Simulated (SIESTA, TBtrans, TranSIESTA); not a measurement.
# Transport through 1 layer of MgO(001) between Pt(100) leads, first of a series, part 2 of 4

How does the conductance change along a series of junctions, the first being 1 layer of MgO(001) between Pt(100) leads? The current runs along the third cell vector; the first and last atoms are layers of the leads.

SIESTA 5.4.2, TranSIESTA 5.4.2 and TBtrans 5.4.2; PBE, numerical atomic orbitals (SZP), PseudoDojo norm-conserving files converted to PSML; Green functions with half-infinite leads (the session's first sound run).

So far. Step 2 (One principal layer of the lead): SIESTA lists orbital radii in bohr. The longest on the lead's atoms, 6.39 bohr, is 3.38 Å, so two such orbitals overlap up to 6.77 Å; the nearest atoms of layers two apart are 10.12 Å apart. The projectors of the pseudopotentials let the Hamiltonian reach a little farther than the overlap. Step 3 (Self-consistent junction, 0 V, 15 atoms, case layers 1): The open region is not held to a fixed charge; it ends 4.7e-4 electron under neutrality, which is small.

### Step 4. T(E) at 0 V, 15 atoms, case layers 1

This step: PBE, numerical atomic orbitals (SZP), PseudoDojo norm-conserving files converted to PSML; open system by non-equilibrium Green functions (TBtrans 5.4.2).

T(E) comes from the Green function of the saved Hamiltonian with both leads attached, energy by energy.

TBT.fdf reads:

```
TS.Voltage 0 eV
%block TBT.k
  18 0 0 0.0
  0 18 0 0.0
  0 0 1 0.0
%endblock TBT.k
%block TBT.Contour.line
  from -1.02 eV to 1.02 eV
  delta 0.04 eV
  method mid-rule
%endblock TBT.Contour.line
TBT.T.Bulk true
TBT.DOS.Gf true
TBT.T.Eig 0
TBT.Elecs.Eta 0.0001 eV
%include DEV.fdf
```

Run with:

```sh
$ OMP_NUM_THREADS=1 mpirun -n 4 tbtrans TBT.fdf > s0.tbt0.out
```

Output:

```text
[set-up: chosen lines alone; mixer, timer, moment and ruler lines and repeats of a warning are left out throughout]
                           *  WELCOME TO TBtrans  *
reinit: Reading from file TBT.fdf
reinit: System Label: DEV
tbt: Number of transport k-points = 164
tbt: Electronic temperature (reference)             =  300.0000 K
tbt: No applied bias
tbt:           >> Electrodes <<
tbt: >> Left
tbt:   Chemical shift                               =    0.000000 eV
tbt:   Electronic temperature                       =  300.000000 K
tbt:   Electrode self-energy imaginary Eta          =  0.1000E-03 eV
tbt: >> Right
tbt:   Chemical shift                               =    0.000000 eV
tbt:   Electronic temperature                       =  300.000000 K
tbt:   Electrode self-energy imaginary Eta          =  0.1000E-03 eV
ts:              >> TBtrans contour <<
 Left principal cell is perfect!
 Right principal cell is perfect!
Region (7): [A]-device
  [ 5 -- 11 ]
  [ 1 -- 4 ]
  [ 5 -- 9 ]
  [ 12 -- 15 ]
  [ 8 -- 11 ]
Region (2): [TRI] device region
tbt: [memory] sum of electrode and sparse: 3.332 MB
tbt: Estimated file size of DEV.TBT.nc: 6.040 MB
[...]
Currents (ensure entire Fermi function window):
Left -> Right, V [V] / I [A]:  0.00000     V /  0.00000     A
Left -> Right, V [V] / P [W]:  0.00000     V /  0.00000     W
```

Run time: 39 s. Hardware: 4 MPI ranks of Arm Neoverse V1, shared host; peak memory 0.17 GiB.

This step gave:

* transmission at the Fermi level: 0.7649
* open channels of the lead: 2.058
* conductance: 0.8021 G₀
* conductance per area: 7.89e14 S/m²

One spin. Table of transmission by energy, zero at the Fermi level:

```
energy (eV)  transmission
     -1.000         0.818
     -0.920         0.835
     -0.880         0.862
     -0.800         0.750
     -0.720         0.745
     -0.600         0.762
     -0.520         0.856
     -0.440          1.02
     -0.400          1.04
     -0.320         0.973
     -0.240          1.05
     -0.160          1.02
     -0.040         0.839
      0.000         0.765
      0.040         0.799
      0.160         0.677
      0.240         0.619
      0.320         0.571
      0.440         0.549
      0.520         0.540
      0.600         0.533
      0.720         0.525
      0.800         0.528
      0.920         0.531
      1.000         0.565
```

At the mean Fermi level; k in fractions of b1, b2. Transmission by k, the first 40 of 164 rows:

```
      k1       k2    weight        t
 -0.4444        0  0.006173    1.102
 -0.3889        0  0.006173    1.119
 -0.3333        0  0.006173    1.035
 -0.2778        0  0.006173    1.075
 -0.2222        0  0.006173    1.185
 -0.1667        0  0.006173    1.289
 -0.1111        0  0.006173    1.221
-0.05556        0  0.006173   0.7147
       0        0  0.003086    1.315
     0.5        0  0.003086  0.05674
 -0.4444  0.05556  0.006173  8.67e-7
 -0.3889  0.05556  0.006173     1.03
 -0.3333  0.05556  0.006173   0.8113
 -0.2778  0.05556  0.006173   0.9227
 -0.2222  0.05556  0.006173    1.257
 -0.1667  0.05556  0.006173    1.169
 -0.1111  0.05556  0.006173    1.083
-0.05556  0.05556  0.006173   0.8403
       0  0.05556  0.006173   0.7147
 0.05556  0.05556  0.006173   0.8403
  0.1111  0.05556  0.006173    1.083
  0.1667  0.05556  0.006173    1.169
  0.2222  0.05556  0.006173    1.257
  0.2778  0.05556  0.006173   0.9227
  0.3333  0.05556  0.006173   0.8113
  0.3889  0.05556  0.006173     1.03
  0.4444  0.05556  0.006173  8.67e-7
     0.5  0.05556  0.006173   0.3641
 -0.4444   0.1111  0.006173  0.07154
 -0.3889   0.1111  0.006173    1.043
 -0.3333   0.1111  0.006173   0.8152
 -0.2778   0.1111  0.006173   0.8354
 -0.2222   0.1111  0.006173    1.012
 -0.1667   0.1111  0.006173    1.019
 -0.1111   0.1111  0.006173    1.028
-0.05556   0.1111  0.006173    1.083
       0   0.1111  0.006173    1.221
 0.05556   0.1111  0.006173    1.083
  0.1111   0.1111  0.006173    1.028
  0.1667   0.1111  0.006173    1.019
```

Mulliken DOS an atom, one spin over height of the atomic layer and energy from the Fermi level.

Values in states/eV, 22 rows by 6 columns, each cell a mean:
```
0.19 0.14 0.03 0.14 0.18 0.23
0.15 0.13 0.03 0.13 0.14 0.16
0.14 0.13 0.03 0.13 0.13 0.13
0.13 0.12 0.03 0.12 0.12 0.12
0.13 0.13 0.03 0.12 0.12 0.11
0.13 0.13 0.03 0.13 0.12 0.11
0.16 0.17 0.03 0.17 0.15 0.15
0.54 0.37 0.03 0.37 0.41 0.31
0.65 0.39 0.03 0.40 0.52 0.79
0.67 0.38 0.04 0.38 0.61 0.80
1.04 0.54 0.04 0.54 0.95 1.27
1.15 0.57 0.05 0.57 1.05 1.42
1.17 0.61 0.05 0.61 1.07 1.28
1.24 0.66 0.05 0.65 1.14 1.13
1.00 0.61 0.05 0.61 0.93 0.81
1.03 0.65 0.05 0.65 0.96 0.83
1.46 0.88 0.07 0.88 1.36 1.59
0.76 0.59 0.05 0.59 0.73 0.49
0.69 0.62 0.05 0.62 0.67 0.42
0.73 0.73 0.06 0.73 0.71 0.48
0.79 0.67 0.06 0.67 0.76 0.66
0.74 0.73 0.07 0.73 0.72 0.65
```
Columns: height of the atomic layer (Å) from 8.93 to 19.0; rows upwards: energy from the Fermi level (eV) from -1 to 1.

One spin. Open channels of the lead against energy, zero at the Fermi level:

```
energy (eV)  open channels of the lead
     -1.000                       2.07
     -0.920                       2.16
     -0.800                       1.89
     -0.720                       1.91
     -0.600                       2.02
     -0.520                       2.15
     -0.440                       2.34
     -0.320                       2.17
     -0.240                       2.43
     -0.160                       2.56
     -0.040                       2.27
      0.000                       2.06
      0.040                       1.98
      0.160                       1.45
      0.240                       1.15
      0.320                       1.03
      0.440                      0.781
      0.520                      0.781
      0.600                      0.781
      0.720                      0.781
      0.800                      0.830
      0.920                      0.855
      1.000                       1.00
```

One spin; device region. The density of states, device by energy, zero at the Fermi level; read off at these points:

energy (eV), density of states, device (states/eV) and a bar:
```
   -1.000        3.8 #########
   -0.920        3.9 ##########
   -0.800        3.1 #######
   -0.760        4.0 ##########
   -0.720        3.1 #######
   -0.600        3.2 ########
   -0.520        3.5 #########
   -0.480       10.7 ##############################
   -0.440        4.0 ##########
   -0.320        3.9 ##########
   -0.240        5.2 ##############
   -0.160        5.1 #############
   -0.040        4.4 ###########
    0.000        6.1 ################
    0.040        4.0 ##########
    0.160        2.6 ######
    0.240        2.6 ######
    0.280        4.3 ###########
    0.320        1.2 ##
    0.440        0.7 
    0.520        0.7 
    0.600        0.6 
    0.720        0.6 
    0.800        0.7 
    0.920        0.8 
    1.000        1.2 ##
```

The conductance is 0.802 G0. By hand: With G0 = 2e²/h = 77.48 µS, G = 0.802 × 77.48 µS = 62.1 µS, a resistance of 16.1 kΩ a cell. Per area that is a resistance of 0.00127 Ω µm², or 0.782 fΩ m² once the contact resistance of the lead's 2.091 channels (thermal mean) is taken off.

### Step 5. Self-consistent junction, 0 V, 16 atoms, case layers 2

This step: PBE, numerical atomic orbitals (SZP), PseudoDojo norm-conserving files converted to PSML; open system by non-equilibrium Green functions (TranSIESTA 5.4.2).

System of this step: 2 layers of MgO(001) between Pt(100) leads. The cell holds 16 atoms: 12 Pt, 2 O and 2 Mg. Cell: a = 2.807 Å, b = 2.807 Å, c = 28.115 Å, α = 90.0°, β = 90.0°, γ = 90.0°. Regions: left electrode layer, 4 atoms (4 Pt); scattering region, 8 atoms (4 Pt, 2 O and 2 Mg); right electrode layer, 4 atoms (4 Pt). The structure's axis is c.

Changed here: layers 2.

DEV.fdf reads:

```
SystemLabel DEV
NumberOfAtoms 16
NumberOfSpecies 3
%block ChemicalSpeciesLabel
  1 78 Pt
  2 8 O
  3 12 Mg
%endblock ChemicalSpeciesLabel
LatticeConstant 1.0 Ang
%block LatticeVectors
  2.807214 0.000000 0.000000
  0.000000 2.807214 0.000000
  0.000000 0.000000 28.115000
%endblock LatticeVectors
AtomicCoordinatesFormat Ang
%block AtomicCoordinatesAndAtomicSpecies
  0.000000 0.000000 0.992500 1
  1.403607 1.403607 2.977500 1
  0.000000 0.000000 4.962500 1
  1.403607 1.403607 6.947500 1
  0.000000 0.000000 8.932500 1
  1.403607 1.403607 10.917500 1
  1.403607 1.403607 12.967500 2
  0.000000 0.000000 12.967500 3
  0.000000 0.000000 15.147500 2
  1.403607 1.403607 15.147500 3
  0.000000 0.000000 17.197500 1
  1.403607 1.403607 19.182500 1
  0.000000 0.000000 21.167500 1
  1.403607 1.403607 23.152500 1
  0.000000 0.000000 25.137500 1
  1.403607 1.403607 27.122500 1
%endblock AtomicCoordinatesAndAtomicSpecies
XC.Functional GGA
XC.Authors PBE
PAO.BasisSize SZP
PAO.EnergyShift 0.01 Ry
PAO.SplitNorm 0.15
Mesh.Cutoff 300 Ry
ElectronicTemperature 300 K
Spin non-polarized
MaxSCFIterations 200
SCF.MustConverge true
SCF.DM.Tolerance 0.002
SCF.H.Tolerance 0.03 eV
TS.SCF.DM.Tolerance 0.0001
TS.SCF.H.Tolerance 2.205e-04 Ry
SCF.Mixer.Method Pulay
SCF.Mixer.Weight 0.05
SCF.Mixer.History 10
WriteMullikenPop 1
%block kgrid.MonkhorstPack
  10 0 0 0.0
  0 10 0 0.0
  0 0 2 0.0
%endblock kgrid.MonkhorstPack
%block TS.Elecs
  Left
  Right
%endblock TS.Elecs
%block TS.Elec.Left
  HS ELEC.TSHS
  DM-init bulk
  chemical-potential Left
  semi-inf-direction -A3
  electrode-position 1
  bulk true
  Eta 0.0001 eV
  Out-of-core true
  tbt.Out-of-core false
%endblock TS.Elec.Left
%block TS.Elec.Right
  HS ELEC.TSHS
  DM-init bulk
  chemical-potential Right
  semi-inf-direction +A3
  electrode-position end -1
  bulk true
  Eta 0.0001 eV
  Out-of-core true
  tbt.Out-of-core false
%endblock TS.Elec.Right
%block TS.ChemPots
  Left
  Right
%endblock TS.ChemPots
%block TS.ChemPot.Left
  mu V/2
  contour.eq
    begin
      C-Left
      T-Left
    end
%endblock TS.ChemPot.Left
%block TS.Contour.C-Left
  part circle
  from -120.0 eV + V/2 to -10 kT + V/2
  points 40
  method g-legendre
%endblock TS.Contour.C-Left
%block TS.Contour.T-Left
  part tail
  from prev to inf
  points 10
  method g-fermi
%endblock TS.Contour.T-Left
%block TS.ChemPot.Right
  mu -V/2
  contour.eq
    begin
      C-Right
      T-Right
    end
%endblock TS.ChemPot.Right
%block TS.Contour.C-Right
  part circle
  from -120.0 eV - V/2 to -10 kT - V/2
  points 40
  method g-legendre
%endblock TS.Contour.C-Right
%block TS.Contour.T-Right
  part tail
  from prev to inf
  points 10
  method g-fermi
%endblock TS.Contour.T-Right
TS.Elecs.Neglect.Principal true
TS.Contours.Eq.Pole 2.5 eV
%block TS.Contours.nEq
  neq
%endblock TS.Contours.nEq
%block TS.Contour.nEq.neq
  part line
  from -|V|/2 - 5 kT to |V|/2 + 5 kT
  delta 0.02 eV
  method mid-rule
%endblock TS.Contour.nEq.neq
Diag.ParallelOverK true
SaveElectrostaticPotential true
DM.UseSaveDM true
SolutionMethod transiesta
TS.Voltage 0 eV
TS.SCF.dQ.Converge false
TS.Contours.nEq.Eta 0.005 eV
```

Run with:

```sh
$ OMP_NUM_THREADS=1 mpirun -n 4 siesta DEV.fdf > s1.scf0.out
```

Output:

```text
[...]
initatomlists: Number of atoms, orbitals, and projectors:     16   190   426
siesta: k-grid: Number of k-points = 116
ts: Voltage                                         =    0.0000 Volts
Attempting to read DM, EDM from TSDE file... Failed...
Attempting to read DM from file... Failed...
InitMesh: MESH = 30 x 30 x 300 = 270000
[...]
iscf     Eharris(eV)        E_KS(eV)     FreeEng(eV)     dDmax    Ef(eV) dHmax(eV)
[...]
ts-scf:   11   -56550.248933   -56550.295424   -56550.295424  0.000950 -2.889818  0.195482
[...]
ts-scf:   13   -56550.272217   -56550.278140   -56550.278140  0.000176 -2.889818  0.002143
ts-q:   103.275    71.246     0.739    71.246     0.739 -0.891E-03
ts-scf:   14   -56550.280012   -56550.279067   -56550.279067  0.000014 -2.889818  0.001046
[...]
SCF Convergence by DM+H criterion
max |DM_out - DM_in|         :     0.0000143838
max |H_out - H_in|      (eV) :     0.0010458401
     Q(TS) - Q(dev)          :    -0.0008906293
SCF cycle converged after 14 iterations
Total charge                  [Q]  :    247.99911
Excess charge                [dQ]  : -8.90629E-04
siesta:         Total =  -46759.315468
siesta:         Fermi =      -2.889818
Job completed
```

Elapsed: 98 s, on 4 MPI ranks; peak memory 0.83 GiB.

The open region is not held to a fixed charge; it ends 8.9e-4 electron under neutrality, which is small. The largest force on an atom between the electrode layers and over 3 Å from them is 3.9 eV/Å, so this geometry lies far from its minimum at this level.

### Step 6. T(E) at 0 V, 16 atoms, case layers 2

This step: PBE, numerical atomic orbitals (SZP), PseudoDojo norm-conserving files converted to PSML; open system by non-equilibrium Green functions (TBtrans 5.4.2).

TBT.fdf is that of step 4.

Run with:

```sh
$ OMP_NUM_THREADS=1 mpirun -n 4 tbtrans TBT.fdf > s1.tbt0.out
```

Output:

```text
[set-up: chosen lines alone; mixer, timer, moment and ruler lines and repeats of a warning are left out throughout]
                           *  WELCOME TO TBtrans  *
reinit: Reading from file TBT.fdf
reinit: System Label: DEV
tbt: Number of transport k-points = 164
tbt: Electronic temperature (reference)             =  300.0000 K
tbt: No applied bias
tbt:           >> Electrodes <<
tbt: >> Left
tbt:   Chemical shift                               =    0.000000 eV
tbt:   Electronic temperature                       =  300.000000 K
[...]
tbt:   Chemical shift                               =    0.000000 eV
tbt:   Electronic temperature                       =  300.000000 K
tbt:   Electrode self-energy imaginary Eta          =  0.1000E-03 eV
ts:              >> TBtrans contour <<
 Left principal cell is perfect!
 Right principal cell is perfect!
Region (8): [A]-device
  [ 5 -- 12 ]
  [ 1 -- 4 ]
  [ 13 -- 16 ]
  [ 8 -- 12 ]
Region (2): [TRI] device region
tbt: [memory] sum of electrode and sparse: 3.502 MB
tbt: Estimated file size of DEV.TBT.nc: 6.167 MB
[...]
Currents (ensure entire Fermi function window):
Left -> Right, V [V] / I [A]:  0.00000     V /  0.00000     A
Left -> Right, V [V] / P [W]:  0.00000     V /  0.00000     W
```

It took 40 s on 4 MPI ranks; peak memory 0.18 GiB.

One spin. Transmission against energy, zero at the Fermi level:

energy (eV), transmission and a bar from the least value:
```
   -1.000      0.024 #
   -0.920      0.044 ########
   -0.880      0.041 #######
   -0.800      0.030 ###
   -0.720      0.027 ##
   -0.640      0.020 
   -0.600      0.021 
   -0.520      0.021 
   -0.440      0.030 ###
   -0.360      0.023 #
   -0.320      0.025 ##
   -0.240      0.032 ####
   -0.160      0.032 ####
   -0.120      0.035 #####
   -0.040      0.021 
    0.000      0.023 #
    0.040      0.032 ####
    0.120      0.026 ##
    0.160      0.028 ###
    0.240      0.034 #####
    0.320      0.039 #######
    0.360      0.042 ########
    0.440      0.050 ###########
    0.520      0.058 #############
    0.600      0.066 ################
    0.640      0.069 #################
    0.720      0.077 ####################
    0.800      0.085 #######################
    0.880      0.093 ##########################
    0.920      0.097 ###########################
    1.000      0.106 ##############################
```

The conductance is 0.0253 G0, 0.032 times that of the case layers 1. That is a thermal mean; T at the Fermi level itself gives 0.0229 G0, and T(E) is not smooth near it. Per area that is a resistance of 0.0402 Ω µm².

### Step 7. The junction at zero bias, 19 atoms, case layers 3

This step: PBE, numerical atomic orbitals (SZP), PseudoDojo norm-conserving files converted to PSML; open system by non-equilibrium Green functions (TranSIESTA 5.4.2).

System of this step: 3 layers of MgO(001) between Pt(100) leads. The cell holds 19 atoms: 13 Pt, 3 O and 3 Mg. Its edges and angles: a = 2.807 Å, b = 2.807 Å, c = 32.280 Å, α = 90.0°, β = 90.0°, γ = 90.0°. Regions: left electrode layer, 4 atoms (4 Pt); scattering region, 11 atoms (5 Pt, 3 O and 3 Mg); right electrode layer, 4 atoms (4 Pt). The structure's axis is c.

Changed here: layers 3.

DEV.fdf, as its differences from that of step 5:

```diff
@@ -1,3 +1,3 @@
 SystemLabel DEV
-NumberOfAtoms 16
+NumberOfAtoms 19
 NumberOfSpecies 3
@@ -12,3 +12,3 @@
   0.000000 2.807214 0.000000
-  0.000000 0.000000 28.115000
+  0.000000 0.000000 32.280000
 %endblock LatticeVectors
@@ -26,8 +26,11 @@
   1.403607 1.403607 15.147500 3
-  0.000000 0.000000 17.197500 1
-  1.403607 1.403607 19.182500 1
-  0.000000 0.000000 21.167500 1
-  1.403607 1.403607 23.152500 1
-  0.000000 0.000000 25.137500 1
-  1.403607 1.403607 27.122500 1
+  1.403607 1.403607 17.327500 2
+  0.000000 0.000000 17.327500 3
+  1.403607 1.403607 19.377500 1
+  0.000000 0.000000 21.362500 1
+  1.403607 1.403607 23.347500 1
+  0.000000 0.000000 25.332500 1
+  1.403607 1.403607 27.317500 1
+  0.000000 0.000000 29.302500 1
+  1.403607 1.403607 31.287500 1
 %endblock AtomicCoordinatesAndAtomicSpecies
```

Run with:

```sh
$ OMP_NUM_THREADS=1 mpirun -n 4 siesta DEV.fdf > s2.scf0.out
```

Output:

```text
[...]
initatomlists: Number of atoms, orbitals, and projectors:     19   220   479
siesta: k-grid: Number of k-points = 116
ts: Voltage                                         =    0.0000 Volts
Attempting to read DM, EDM from TSDE file... Failed...
Attempting to read DM from file... Failed...
InitMesh: MESH = 30 x 30 x 360 = 324000
[...]
iscf     Eharris(eV)        E_KS(eV)     FreeEng(eV)     dDmax    Ef(eV) dHmax(eV)
[...]
ts-scf:   11   -62169.731235   -62169.800083   -62169.800083  0.001388 -2.895884  0.253613
[...]
ts-scf:   13   -62169.834559   -62169.823705   -62169.823705  0.000297 -2.895884  0.001044
ts-q:   137.259    71.246     0.739    71.246     0.756 -0.383E-03
ts-scf:   14   -62169.824189   -62169.823948   -62169.823948  0.000002 -2.895884  0.000964
[...]
SCF Convergence by DM+H criterion
max |DM_out - DM_in|         :     0.0000022108
max |H_out - H_in|      (eV) :     0.0009643901
     Q(TS) - Q(dev)          :    -0.0003827800
SCF cycle converged after 14 iterations
Total charge                  [Q]  :    281.99962
Excess charge                [dQ]  : -3.82780E-04
siesta:         Total =  -52378.860349
siesta:         Fermi =      -2.895884
Job completed
```

Wall time 2 min (4 MPI ranks); peak memory 0.87 GiB.

The open region is not held to a fixed charge; it ends 3.8e-4 electron under neutrality, which is small. The largest force on an atom between the electrode layers and over 3 Å from them is 3.9 eV/Å, so this geometry lies far from its minimum at this level.

[end of part 2 of 4]

[Logs are printed without paths, hosts, clocks, repeated set-up lines and the standing remarks that a program may print on its own settings, such as how far it seeks lower states.]

[Hosts, paths, dates, database ids (printed as entryN), source tags and the programs' standing remarks are cut or masked in the printed files.]

[The hand estimate by Mott's formula is printed only where it lies within 25 % of the full integral.]
